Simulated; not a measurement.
# Meshes and cutoff for the phonons of Na3Y (built on the sites of a database entry of Li3Bi), part 2 of 3

How do the frequencies of Na3Y (built on the sites of a database entry of Li3Bi) move with q mesh, k mesh and cutoff?

DFT LDA, scalar-relativistic, plane waves, PAW.

So far, highest frequency on the path or at a solved wavevector (cm⁻¹): step 3 (response at finite wavevector) 164; step 4 (q mesh 2×2×2) 164. The relaxed cell has a = 7.928 Å (conventional setting).

The structure was built from a prototype and need not be the compound's stable phase.

## (7) Another k mesh, k-mesh 6×6×6, q mesh 2×2×2

The k mesh is changed to 6×6×6 on a small fixed q mesh, to find the coarsest that serves.

Input file input.yaml:

```yaml
crystal:
  lattice:
    - [0.0, 3.9641698809, 3.9641698809]
    - [3.9641698809, 0.0, 3.9641698809]
    - [3.9641698809, 3.9641698809, 0.0]
  atoms:
    - { symbol: Na, position: [0.75, 0.75, 0.75] }
    - { symbol: Na, position: [0.5, 0.5, 0.5] }
    - { symbol: Na, position: [0.25, 0.25, 0.25] }
    - { symbol: "Y", position: [0.0, 0.0, 0.0] }
kpoints:
  mp_grid: { grid: [6, 6, 6] }
hamiltonian:
  xc: lda
scf:
  occupations: { method: methfessel_paxton, width: 0.2 }
output:
  eigenvalues: true
phonons:
  method: dfpt
  qmesh: [2, 2, 2]
  temperatures: { t_max: 1000, t_step: 50 }
  qpath:
    path:
      - [[0.0, 0.0, 0.0], [0.5, 0.0, 0.5], [0.625, 0.25, 0.625]]
      - [[0.375, 0.375, 0.75], [0.0, 0.0, 0.0], [0.5, 0.5, 0.5], [0.5, 0.25, 0.75], [0.5, 0.0, 0.5]]
    npoints: 10
```

On the command line:

```
> dft run input.yaml --threads 8 --pin off --max-ram 14336MiB --backend cpu --events-out ev --progress --plain --runs-dir out
```

Numbers of over 12 decimals in the logs are rounded to 6 here.

The log of the run:

```text
[...]
Crystal: 4 atoms, lattice volume = 124.591 Å³
Basis set: ecut = 420 eV, 2421 PW (Γ), exchange–correlation on 80×80×80 points (8 copies of the dense FFT grid, shifted against one another)
Bands: 23, of which v1, the nominal top of the filled ones, is band 19 counted from 1 (18 counted from 0)
Symmetry: 48 space group operations
k-points: 16 of 216
[...]
SCF iter   1: F=—  HF=-8143.797742 eV  |F-HF|=—  |Δ(HF+E_count)|=         —  Δρ=6.15e-3  dr2=2.55e-2  ethr=1.77e-3  ⟨swp⟩=4.6  Hψ=1276  notcnv=0
[...]
SCF iter   7: F=-8143.784945 eV  HF=-8143.784945 eV  |F-HF|=4.13e-9  |Δ(HF+E_count)|=   1.31e-8  S|Δr|=    0.00e0  Δρ=4.14e-6  dr2=1.77e-8  ethr=2.63e-10  ⟨swp⟩=4.2  Hψ=1018  notcnv=0
SCF 1, on 23 bands, converged in 7 iterations: F = -8143.784945 eV; the run's SCF on all bands comes behind
[...]
Bands: 24, of which v1, the nominal top of the filled ones, is band 19 counted from 1 (18 counted from 0)
[...]
SCF iter   5: F=-8143.784945 eV  HF=-8143.784945 eV  |F-HF|=1.82e-12  |Δ(HF+E_count)|=  5.46e-12  S|Δr|=    0.00e0  Δρ=3.08e-8  dr2=1.60e-12  ethr=1.00e-12  ⟨swp⟩=4.9  Hψ=1437  notcnv=0
SCF 2 converged in 5 iterations: F = -8143.784945 eV  dr2 = 1.60e-12
[...]
SCF iter   2: F=-8143.784945 eV  HF=-8143.784945 eV  |F-HF|=3.64e-12  |Δ(HF+E_count)|=   1.72e-6  S|Δr|=    0.00e0  Δρ=2.88e-8  dr2=2.06e-12  ethr=1.00e-12  ⟨swp⟩=3.2  Hψ=879  notcnv=0
SCF 3, on 23 bands, converged in 2 iterations: F = -8143.784945 eV; the run's SCF on all bands comes behind
[...]
SCF iter   2: F=-8143.784945 eV  HF=-8143.784945 eV  |F-HF|=1.82e-12  |Δ(HF+E_count)|=   3.44e-6  S|Δr|=    0.00e0  Δρ=3.31e-8  dr2=2.17e-12  ethr=1.00e-12  ⟨swp⟩=5.0  Hψ=1240  notcnv=0
SCF 4 converged in 2 iterations: F = -8143.784945 eV  dr2 = 2.17e-12
[...]
SCF converged after 12 iterations (7 of them on 23 bands)
[...]
Free energy (F): -8143.784945 eV
[...]
Internal energy: -8143.785467 eV  (E = F + TS)
E sigma→0 (E₀):  -8143.785075 eV
Entropy (-TS):   0.000522 eV (0.130 meV/atom)
Fermi energy:    4.139760 eV
[...]
--- Band table (eV; the first three rows and the last of 16) ---
  k-point 0: bands = [... 15 lower, -19.7851, 0.1453, 4.3095, 4.3095, 4.3095, 4.8850, 4.8850, 7.1783, ... 1 higher]
  k-point 1: bands = [... 15 lower, -19.7843, 0.3681, 4.0508, 4.3644, 4.3644, 4.8316, 4.8316, 6.2495, ... 1 higher]
  k-point 2: bands = [... 15 lower, -19.7828, 1.0065, 3.2531, 4.3170, 4.3170, 5.0187, 5.0187, 5.2638, ... 1 higher]
  k-point 15: bands = [... 15 lower, -19.7777, 2.6015, 3.0395, 3.3556, 3.4368, 5.0698, 5.1845, 5.3466, ... 1 higher]
[...]
ASR residual: 1.185e-5 → 0.000e0 eV/Å²; symmetrization residual: 1.724e-6 eV/Å²
  ASR residual per site (eV/Å²): 5.68e-6 1.18e-5 5.68e-6 1.09e-5
[...]
--- Phonons (arbitrary-q DFPT): 3 irreducible q on the 2×2×2 mesh ---
[...]
interpolated dispersion: 62 rows × 12 modes
[...]
```

The job ended after 10 s (8 threads of AMD EPYC 9R45, shared host; peak memory 0.99 GiB).

The run finished; it serves as a test, and its numbers are not taken as the result.

## (8) Another k mesh, k-mesh 8×8×8, q mesh 2×2×2

The k mesh is changed to 8×8×8 on a small fixed q mesh, to find the coarsest that serves.

Edit input.yaml of step 7 so:

```diff
@@ -11,3 +11,3 @@
 kpoints:
-  mp_grid: { grid: [6, 6, 6] }
+  mp_grid: { grid: [8, 8, 8] }
 hamiltonian:
```

The log of the run:

```text
[...]
Crystal: 4 atoms, lattice volume = 124.591 Å³
Basis set: ecut = 420 eV, 2421 PW (Γ), exchange–correlation on 80×80×80 points (8 copies of the dense FFT grid, shifted against one another)
Bands: 23, of which v1, the nominal top of the filled ones, is band 19 counted from 1 (18 counted from 0)
Symmetry: 48 space group operations
k-points: 29 of 512
[...]
k-point 28: bands = [... 15 lower, -19.7815, 2.9089, 3.0121, 3.1811, 3.1811, 5.0735, 5.2953, 5.2953, ... 1 higher]
[...]
ASR residual: 2.003e-5 → 0.000e0 eV/Å²; symmetrization residual: 2.534e-6 eV/Å²
  ASR residual per site (eV/Å²): 1.39e-5 8.13e-6 1.39e-5 2.00e-5
[...]
--- Phonons (arbitrary-q DFPT): 3 irreducible q on the 2×2×2 mesh ---
[...]
interpolated dispersion: 62 rows × 12 modes
[...]
[key lines of the parts left out:]
SCF converged after 12 iterations (7 of them on 23 bands)
Free energy (F): -8143.787658 eV
Fermi energy:    4.134291 eV
```

Wall time 19 s (8 threads); peak memory 1.4 GiB.

The highest optical mode at the zone centre (no LO-TO term) is 159.8 cm⁻¹, +0.1 cm⁻¹ against the base run.

## (9) Another k mesh, q mesh 2×2×2

The k mesh is changed to 12×12×12 on a small fixed q mesh, to find the coarsest that serves.

Edit input.yaml of step 8 so:

```diff
@@ -11,3 +11,3 @@
 kpoints:
-  mp_grid: { grid: [8, 8, 8] }
+  mp_grid: { grid: [12, 12, 12] }
 hamiltonian:
```

The log of the run:

```text
[...]
Crystal: 4 atoms, lattice volume = 124.591 Å³
Basis set: ecut = 420 eV, 2421 PW (Γ), exchange–correlation on 80×80×80 points (8 copies of the dense FFT grid, shifted against one another)
Bands: 23, of which v1, the nominal top of the filled ones, is band 19 counted from 1 (18 counted from 0)
Symmetry: 48 space group operations
k-points: 72 of 1728
[...]
k-point 71: bands = [... 15 lower, -19.7741, 2.9103, 3.0127, 3.1819, 3.1819, 5.0776, 5.2986, 5.2986, ... 1 higher]
[...]
ASR residual: 1.887e-5 → 0.000e0 eV/Å²; symmetrization residual: 1.918e-6 eV/Å²
  ASR residual per site (eV/Å²): 7.17e-6 9.19e-6 7.17e-6 1.89e-5
[...]
--- Phonons (arbitrary-q DFPT): 3 irreducible q on the 2×2×2 mesh ---
[...]
interpolated dispersion: 62 rows × 12 modes
[...]
[key lines of the parts left out:]
SCF converged after 12 iterations (7 of them on 23 bands)
Free energy (F): -8143.785370 eV
Fermi energy:    4.137064 eV
```

Run time: 50 s. Hardware: 8 threads; peak memory 3.1 GiB; 6.2 min of CPU time.

Frequencies (cm⁻¹) solved at each irreducible wavevector; negative means imaginary. Frequencies by wavevector, by row:

| q in reciprocal lattice units | star | mode 1 | mode 2 | mode 3 | mode 4 | mode 10 | mode 11 | mode 12 |
| --- | --- | --- | --- | --- | --- | --- | --- | --- |
| 0 0 0 | 1 | 0 | 0 | 0 | 118 | 159.8 | 159.8 | 159.8 |
| 0 0 -0.5 | 4 | 38 | 38 | 43 | 92.4 | 150.5 | 152.2 | 152.2 |
| 0 -0.5 -0.5 | 3 | -17.2 | -17.2 | 60.5 | 103.6 | 135.3 | 164.5 | 164.5 |

The highest optical mode at the zone centre (no LO-TO term) is 159.8 cm⁻¹, +0.0 cm⁻¹ against the base run.

## (10) Another k mesh, k-mesh 18×18×18, q mesh 2×2×2

The k mesh is changed to 18×18×18 on a small fixed q mesh, to find the coarsest that serves.

Edit input.yaml of step 9 so:

```diff
@@ -11,3 +11,3 @@
 kpoints:
-  mp_grid: { grid: [12, 12, 12] }
+  mp_grid: { grid: [18, 18, 18] }
 hamiltonian:
```

The log of the run:

```text
[...]
Crystal: 4 atoms, lattice volume = 124.591 Å³
Basis set: ecut = 420 eV, 2421 PW (Γ), exchange–correlation on 80×80×80 points (8 copies of the dense FFT grid, shifted against one another)
Bands: 23, of which v1, the nominal top of the filled ones, is band 19 counted from 1 (18 counted from 0)
Symmetry: 48 space group operations
k-points: 195 of 5832
[...]
k-point 194: bands = [... 15 lower, -19.7727, 2.8197, 3.1169, 3.1297, 3.2381, 5.0778, 5.2682, 5.3227, ... 1 higher]
[...]
ASR residual: 1.353e-5 → 0.000e0 eV/Å²; symmetrization residual: 1.920e-6 eV/Å²
  ASR residual per site (eV/Å²): 3.82e-6 5.73e-6 3.82e-6 1.35e-5
[...]
--- Phonons (arbitrary-q DFPT): 3 irreducible q on the 2×2×2 mesh ---
[...]
interpolated dispersion: 62 rows × 12 modes
[...]
[key lines of the parts left out:]
SCF converged after 12 iterations (7 of them on 23 bands)
Free energy (F): -8143.785527 eV
Fermi energy:    4.138679 eV
```

Wall time 2.6 min (8 threads); peak memory 8.8 GiB; 20 min of CPU time.

The highest optical mode at the zone centre (no LO-TO term) is 159.7 cm⁻¹, -0.0 cm⁻¹ against the base run.

## (11) The series together

Times are for 8 threads of AMD EPYC 9R45, shared host. The series side by side:

| no. | k-mesh | lowest mode on the q mesh (acoustic modes at Γ apart) (cm⁻¹) | highest frequency on the path or at a solved wavevector (cm⁻¹) | time | memory (GiB) |
| --- | --- | --- | --- | --- | --- |
| 1 | 8×8×8 | -17.2 | 164.8 | 19 s | 1.4 |
| 2 | 12×12×12 | -17.25 | 164.5 | 50 s | 3.1 |
| 3 | 18×18×18 | -17.14 | 164.5 | 2.6 min | 8.8 |

The phonon density of states has structure finer than the step of the table below, so its rows give means over 5 cm⁻¹, whole bins alone (the curve runs from -17 to 165 cm⁻¹). Peaks (cm⁻¹: height): 8×8×8 35.0: 0.115, 43.0: 0.0914, 97.0: 0.194, 135.0: 0.326, 155.0: 0.284; 12×12×12 35.0: 0.115, 43.0: 0.0895, 97.0: 0.198, 135.0: 0.322, 155.0: 0.282; 18×18×18 35.0: 0.116, 43.0: 0.0916, 97.0: 0.198, 135.0: 0.323, 155.0: 0.282.

The runs together. Phonon density of states against wavenumber; means over each step; values in 1/cm⁻¹/cell:

| wavenumber (cm⁻¹) | 8×8×8 | 12×12×12 | 18×18×18 |
| --- | --- | --- | --- |
| -10 | 0.00640 | 0.00639 | 0.00628 |
| -5 | 0.00617 | 0.00613 | 0.00597 |
| 0 | 0.00779 | 0.00772 | 0.00756 |
| 5 | 0.0118 | 0.0118 | 0.0117 |
| 10 | 0.0213 | 0.0213 | 0.0212 |
| 15 | 0.0400 | 0.0399 | 0.0398 |
| 20 | 0.0571 | 0.0572 | 0.0572 |
| 25 | 0.0700 | 0.0703 | 0.0703 |
| 30 | 0.0736 | 0.0742 | 0.0740 |
| 35 | 0.0957 | 0.0954 | 0.0960 |
| 40 | 0.0604 | 0.0617 | 0.0606 |
| 45 | 0.0743 | 0.0738 | 0.0744 |
| 50 | 0.0460 | 0.0451 | 0.0460 |
| 55 | 0.0185 | 0.0184 | 0.0185 |
| 60 | 0.00700 | 0.00671 | 0.00685 |
| 65 | 7.7e-5 | 4.9e-5 | 6.0e-5 |
| 70 | 0 | 0 | 0 |
| 75 | 0 | 0 | 0 |
| 80 | 0 | 0 | 0 |
| 85 | 0 | 0 | 0 |
| 90 | 0.00601 | 0.00756 | 0.00755 |
| 95 | 0.131 | 0.134 | 0.134 |
| 100 | 0.181 | 0.181 | 0.181 |
| 105 | 0.150 | 0.148 | 0.148 |
| 110 | 0.104 | 0.103 | 0.103 |
| 115 | 0.0267 | 0.0261 | 0.0262 |
| 120 | 8.7e-4 | 7.5e-4 | 7.5e-4 |
| 125 | 0 | 0 | 0 |
| 130 | 0.0449 | 0.0487 | 0.0487 |
| 135 | 0.252 | 0.253 | 0.253 |
| 140 | 0.152 | 0.151 | 0.151 |
| 145 | 0.128 | 0.129 | 0.129 |
| 150 | 0.153 | 0.157 | 0.157 |
| 155 | 0.253 | 0.256 | 0.256 |
| 160 | 0.189 | 0.182 | 0.183 |

The runs together, line Na. The partial phonon density of states, Na by wavenumber; read off at these points; values in 1/cm⁻¹/cell:

| wavenumber (cm⁻¹) | 8×8×8 | 12×12×12 | 18×18×18 |
| --- | --- | --- | --- |
| -20.0 | 8.0e-5 | 9.4e-5 | 8.0e-5 |
| -10.0 | 0.00156 | 0.00156 | 0.00156 |
| 0.0 | 5.0e-4 | 4.8e-4 | 6.1e-4 |
| 10.0 | 0.00610 | 0.00609 | 0.00611 |
| 20.0 | 0.0181 | 0.0180 | 0.0181 |
| 30.0 | 0.0187 | 0.0188 | 0.0188 |
| 34.4 | 0.0233 | 0.0232 | 0.0233 |
| 40.0 | 0.0119 | 0.0121 | 0.0120 |
| 50.0 | 0.00802 | 0.00778 | 0.00797 |
| 60.0 | 4.6e-4 | 4.6e-4 | 4.6e-4 |
| 70.0 | 0 | 0 | 0 |
| 80.0 | 0 | 0 | 0 |
| 90.0 | 0.00900 | 0.0121 | 0.0115 |
| 100.0 | 0.166 | 0.165 | 0.165 |
| 110.0 | 0.0932 | 0.0917 | 0.0918 |
| 120.0 | 0.00102 | 9.7e-4 | 9.9e-4 |
| 130.0 | 0.0484 | 0.0544 | 0.0563 |
| 134.2 | 0.244 | 0.243 | 0.243 |
| 135.5 | 0.245 | 0.242 | 0.244 |
| 140.0 | 0.139 | 0.139 | 0.139 |
| 150.0 | 0.144 | 0.147 | 0.147 |
| 156.3 | 0.229 | 0.227 | 0.227 |
| 160.0 | 0.161 | 0.153 | 0.155 |
| 170.0 | 2.3e-4 | 1.9e-4 | 1.8e-4 |

## (12) Another cutoff, cutoff 170 eV, q mesh 2×2×2

The cutoff is set to 170 eV on a small fixed q mesh.

Edit input.yaml of step 10 so:

```diff
@@ -11,3 +11,3 @@
 kpoints:
-  mp_grid: { grid: [18, 18, 18] }
+  mp_grid: { grid: [12, 12, 12] }
 hamiltonian:
@@ -27 +27,3 @@
     npoints: 10
+basis:
+  ecutwfc: 170
```

The log of the run:

```text
Warning: basis.ecutwfc = 170 eV is below the records' recommended 420 eV, and the density's cutoff is lower with it unless basis.ecutrho_ratio is high enough to keep the records' density cutoff: compare with a run at a higher cutoff
[...]
Crystal: 4 atoms, lattice volume = 124.591 Å³
Basis set: ecut = 170 eV, 609 PW (Γ), exchange–correlation on 48×48×48 points (8 copies of the dense FFT grid, shifted against one another)
Bands: 23, of which v1, the nominal top of the filled ones, is band 19 counted from 1 (18 counted from 0)
Symmetry: 48 space group operations
k-points: 72 of 1728
[...]
SCF iter   1: F=—  HF=-8118.213464 eV  |F-HF|=—  |Δ(HF+E_count)|=         —  Δρ=8.45e-2  dr2=2.90e0  ethr=1.77e-3  ⟨swp⟩=4.0  Hψ=5456  notcnv=0
[...]
SCF iter   8: F=-8115.289751 eV  HF=-8115.289751 eV  |F-HF|=3.23e-8  |Δ(HF+E_count)|=   2.53e-7  S|Δr|=    0.00e0  Δρ=5.61e-6  dr2=4.93e-8  ethr=2.63e-10  ⟨swp⟩=3.1  Hψ=4382  notcnv=0
SCF 1, on 23 bands, converged in 8 iterations: F = -8115.289751 eV; the run's SCF on all bands comes behind
[...]
Bands: 24, of which v1, the nominal top of the filled ones, is band 19 counted from 1 (18 counted from 0)
[...]
SCF iter   5: F=-8115.289751 eV  HF=-8115.289751 eV  |F-HF|=1.82e-12  |Δ(HF+E_count)|=  9.09e-13  S|Δr|=    0.00e0  Δρ=2.63e-8  dr2=2.42e-12  ethr=1.00e-12  ⟨swp⟩=4.4  Hψ=5173  notcnv=0
SCF 2 converged in 5 iterations: F = -8115.289751 eV  dr2 = 2.42e-12
[...]
SCF iter   2: F=-8115.289751 eV  HF=-8115.289751 eV  |F-HF|=2.73e-12  |Δ(HF+E_count)|=   2.78e-7  S|Δr|=    0.00e0  Δρ=2.50e-8  dr2=2.05e-12  ethr=1.00e-12  ⟨swp⟩=2.8  Hψ=3409  notcnv=0
SCF 3, on 23 bands, converged in 2 iterations: F = -8115.289751 eV; the run's SCF on all bands comes behind
[...]
SCF iter   2: F=-8115.289751 eV  HF=-8115.289751 eV  |F-HF|=5.46e-12  |Δ(HF+E_count)|=   1.72e-7  S|Δr|=    0.00e0  Δρ=3.62e-8  dr2=4.11e-12  ethr=1.00e-12  ⟨swp⟩=3.5  Hψ=4982  notcnv=0
SCF 4 converged in 2 iterations: F = -8115.289751 eV  dr2 = 4.11e-12
[...]
SCF converged after 13 iterations (8 of them on 23 bands)
[...]
Free energy (F): -8115.289751 eV
[...]
Internal energy: -8115.295355 eV  (E = F + TS)
E sigma→0 (E₀):  -8115.291152 eV
Entropy (-TS):   0.005604 eV (1.401 meV/atom)
Fermi energy:    4.185990 eV
[...]
--- Band table (eV; the first three rows and the last of 72) ---
  k-point 0: bands = [... 15 lower, -20.1765, 0.1108, 4.3828, 4.3828, 4.3828, 4.9919, 4.9919, 7.2539, ... 1 higher]
  k-point 1: bands = [... 15 lower, -20.2131, 0.1672, 4.3053, 4.3939, 4.3939, 4.9462, 4.9462, 6.9411, ... 1 higher]
  k-point 2: bands = [... 15 lower, -20.2030, 0.3343, 4.1068, 4.4298, 4.4298, 4.9294, 4.9294, 6.3071, ... 1 higher]
  k-point 71: bands = [... 15 lower, -20.2013, 2.8807, 3.0308, 3.1932, 3.1932, 5.1860, 5.4148, 5.4148, ... 1 higher]
[...]
ASR residual: 3.461e-5 → 0.000e0 eV/Å²; symmetrization residual: 8.950e-6 eV/Å²
  ASR residual per site (eV/Å²): 1.14e-5 3.46e-5 1.14e-5 1.65e-6
[...]
--- Phonons (arbitrary-q DFPT): 3 irreducible q on the 2×2×2 mesh ---
[...]
interpolated dispersion: 62 rows × 12 modes
[...]
```

Wall time 14 s (8 threads); peak memory 1.3 GiB.

The run finished; it serves as a test, and its numbers are not taken as the result.

## (13) Another cutoff, cutoff 230 eV, q mesh 2×2×2

The cutoff is set to 230 eV on a small fixed q mesh.

Edit input.yaml of step 12 so:

```diff
@@ -28,2 +28,2 @@
 basis:
-  ecutwfc: 170
+  ecutwfc: 230
```

The log of the run:

```text
[...]
Crystal: 4 atoms, lattice volume = 124.591 Å³
Basis set: ecut = 230 eV, 965 PW (Γ), exchange–correlation on 60×60×60 points (8 copies of the dense FFT grid, shifted against one another)
Bands: 23, of which v1, the nominal top of the filled ones, is band 19 counted from 1 (18 counted from 0)
Symmetry: 48 space group operations
k-points: 72 of 1728
[...]
SCF iter   1: F=—  HF=-8140.877488 eV  |F-HF|=—  |Δ(HF+E_count)|=         —  Δρ=2.21e-2  dr2=1.74e-1  ethr=1.77e-3  ⟨swp⟩=4.1  Hψ=5531  notcnv=0
[...]
SCF iter   8: F=-8140.710462 eV  HF=-8140.710462 eV  |F-HF|=2.01e-9  |Δ(HF+E_count)|=   5.36e-8  S|Δr|=    0.00e0  Δρ=2.86e-6  dr2=9.30e-9  ethr=2.63e-10  ⟨swp⟩=2.0  Hψ=3327  notcnv=0
SCF 1, on 23 bands, converged in 8 iterations: F = -8140.710462 eV; the run's SCF on all bands comes behind
[...]
Bands: 24, of which v1, the nominal top of the filled ones, is band 19 counted from 1 (18 counted from 0)
[...]
SCF iter   5: F=-8140.710462 eV  HF=-8140.710462 eV  |F-HF|=0.00e0  |Δ(HF+E_count)|=  4.55e-12  S|Δr|=    0.00e0  Δρ=1.87e-8  dr2=9.20e-13  ethr=1.00e-12  ⟨swp⟩=4.9  Hψ=6098  notcnv=0
SCF 2 converged in 5 iterations: F = -8140.710462 eV  dr2 = 9.20e-13
[...]
SCF iter   2: F=-8140.710462 eV  HF=-8140.710462 eV  |F-HF|=4.55e-12  |Δ(HF+E_count)|=   1.10e-9  S|Δr|=    0.00e0  Δρ=3.46e-8  dr2=3.40e-12  ethr=1.00e-12  ⟨swp⟩=2.5  Hψ=3382  notcnv=0
SCF 3, on 23 bands, converged in 2 iterations: F = -8140.710462 eV; the run's SCF on all bands comes behind
[...]
SCF iter   2: F=-8140.710462 eV  HF=-8140.710462 eV  |F-HF|=4.55e-12  |Δ(HF+E_count)|=   7.69e-8  S|Δr|=    0.00e0  Δρ=4.76e-8  dr2=6.93e-12  ethr=1.00e-12  ⟨swp⟩=3.5  Hψ=4573  notcnv=0
SCF 4 converged in 2 iterations: F = -8140.710462 eV  dr2 = 6.93e-12
[...]
SCF converged after 13 iterations (8 of them on 23 bands)
[...]
Free energy (F): -8140.710462 eV
[...]
Internal energy: -8140.714540 eV  (E = F + TS)
E sigma→0 (E₀):  -8140.711481 eV
Entropy (-TS):   0.004078 eV (1.020 meV/atom)
Fermi energy:    4.139065 eV
[...]
--- Band table (eV; the first three rows and the last of 72) ---
  k-point 0: bands = [... 15 lower, -19.8772, 0.1391, 4.3233, 4.3233, 4.3233, 4.9008, 4.9008, 7.1866, ... 1 higher]
  k-point 1: bands = [... 15 lower, -19.8734, 0.1953, 4.2589, 4.3438, 4.3438, 4.8795, 4.8795, 6.8760, ... 1 higher]
  k-point 2: bands = [... 15 lower, -19.8759, 0.3618, 4.0552, 4.3770, 4.3770, 4.8427, 4.8427, 6.2536, ... 1 higher]
  k-point 71: bands = [... 15 lower, -19.8755, 2.8958, 3.0129, 3.1809, 3.1809, 5.0879, 5.3077, 5.3077, ... 1 higher]
[...]
ASR residual: 1.700e-5 → 0.000e0 eV/Å²; symmetrization residual: 3.072e-6 eV/Å²
  ASR residual per site (eV/Å²): 9.75e-6 2.46e-6 9.75e-6 1.70e-5
[...]
--- Phonons (arbitrary-q DFPT): 3 irreducible q on the 2×2×2 mesh ---
[...]
interpolated dispersion: 62 rows × 12 modes
[...]
```

It took 21 s on 8 threads; peak memory 1.7 GiB.

The run finished; it serves as a test, and its numbers are not taken as the result.

(Part 2 of 3 ends here.)

[Logs are printed without paths, hosts, clocks, repeated set-up lines and the standing remarks that a program may print on its own settings, such as how far it seeks lower states.]

[Hosts, paths, dates, database ids (printed as entryN), source tags and the programs' standing remarks are cut or masked in the printed files.]
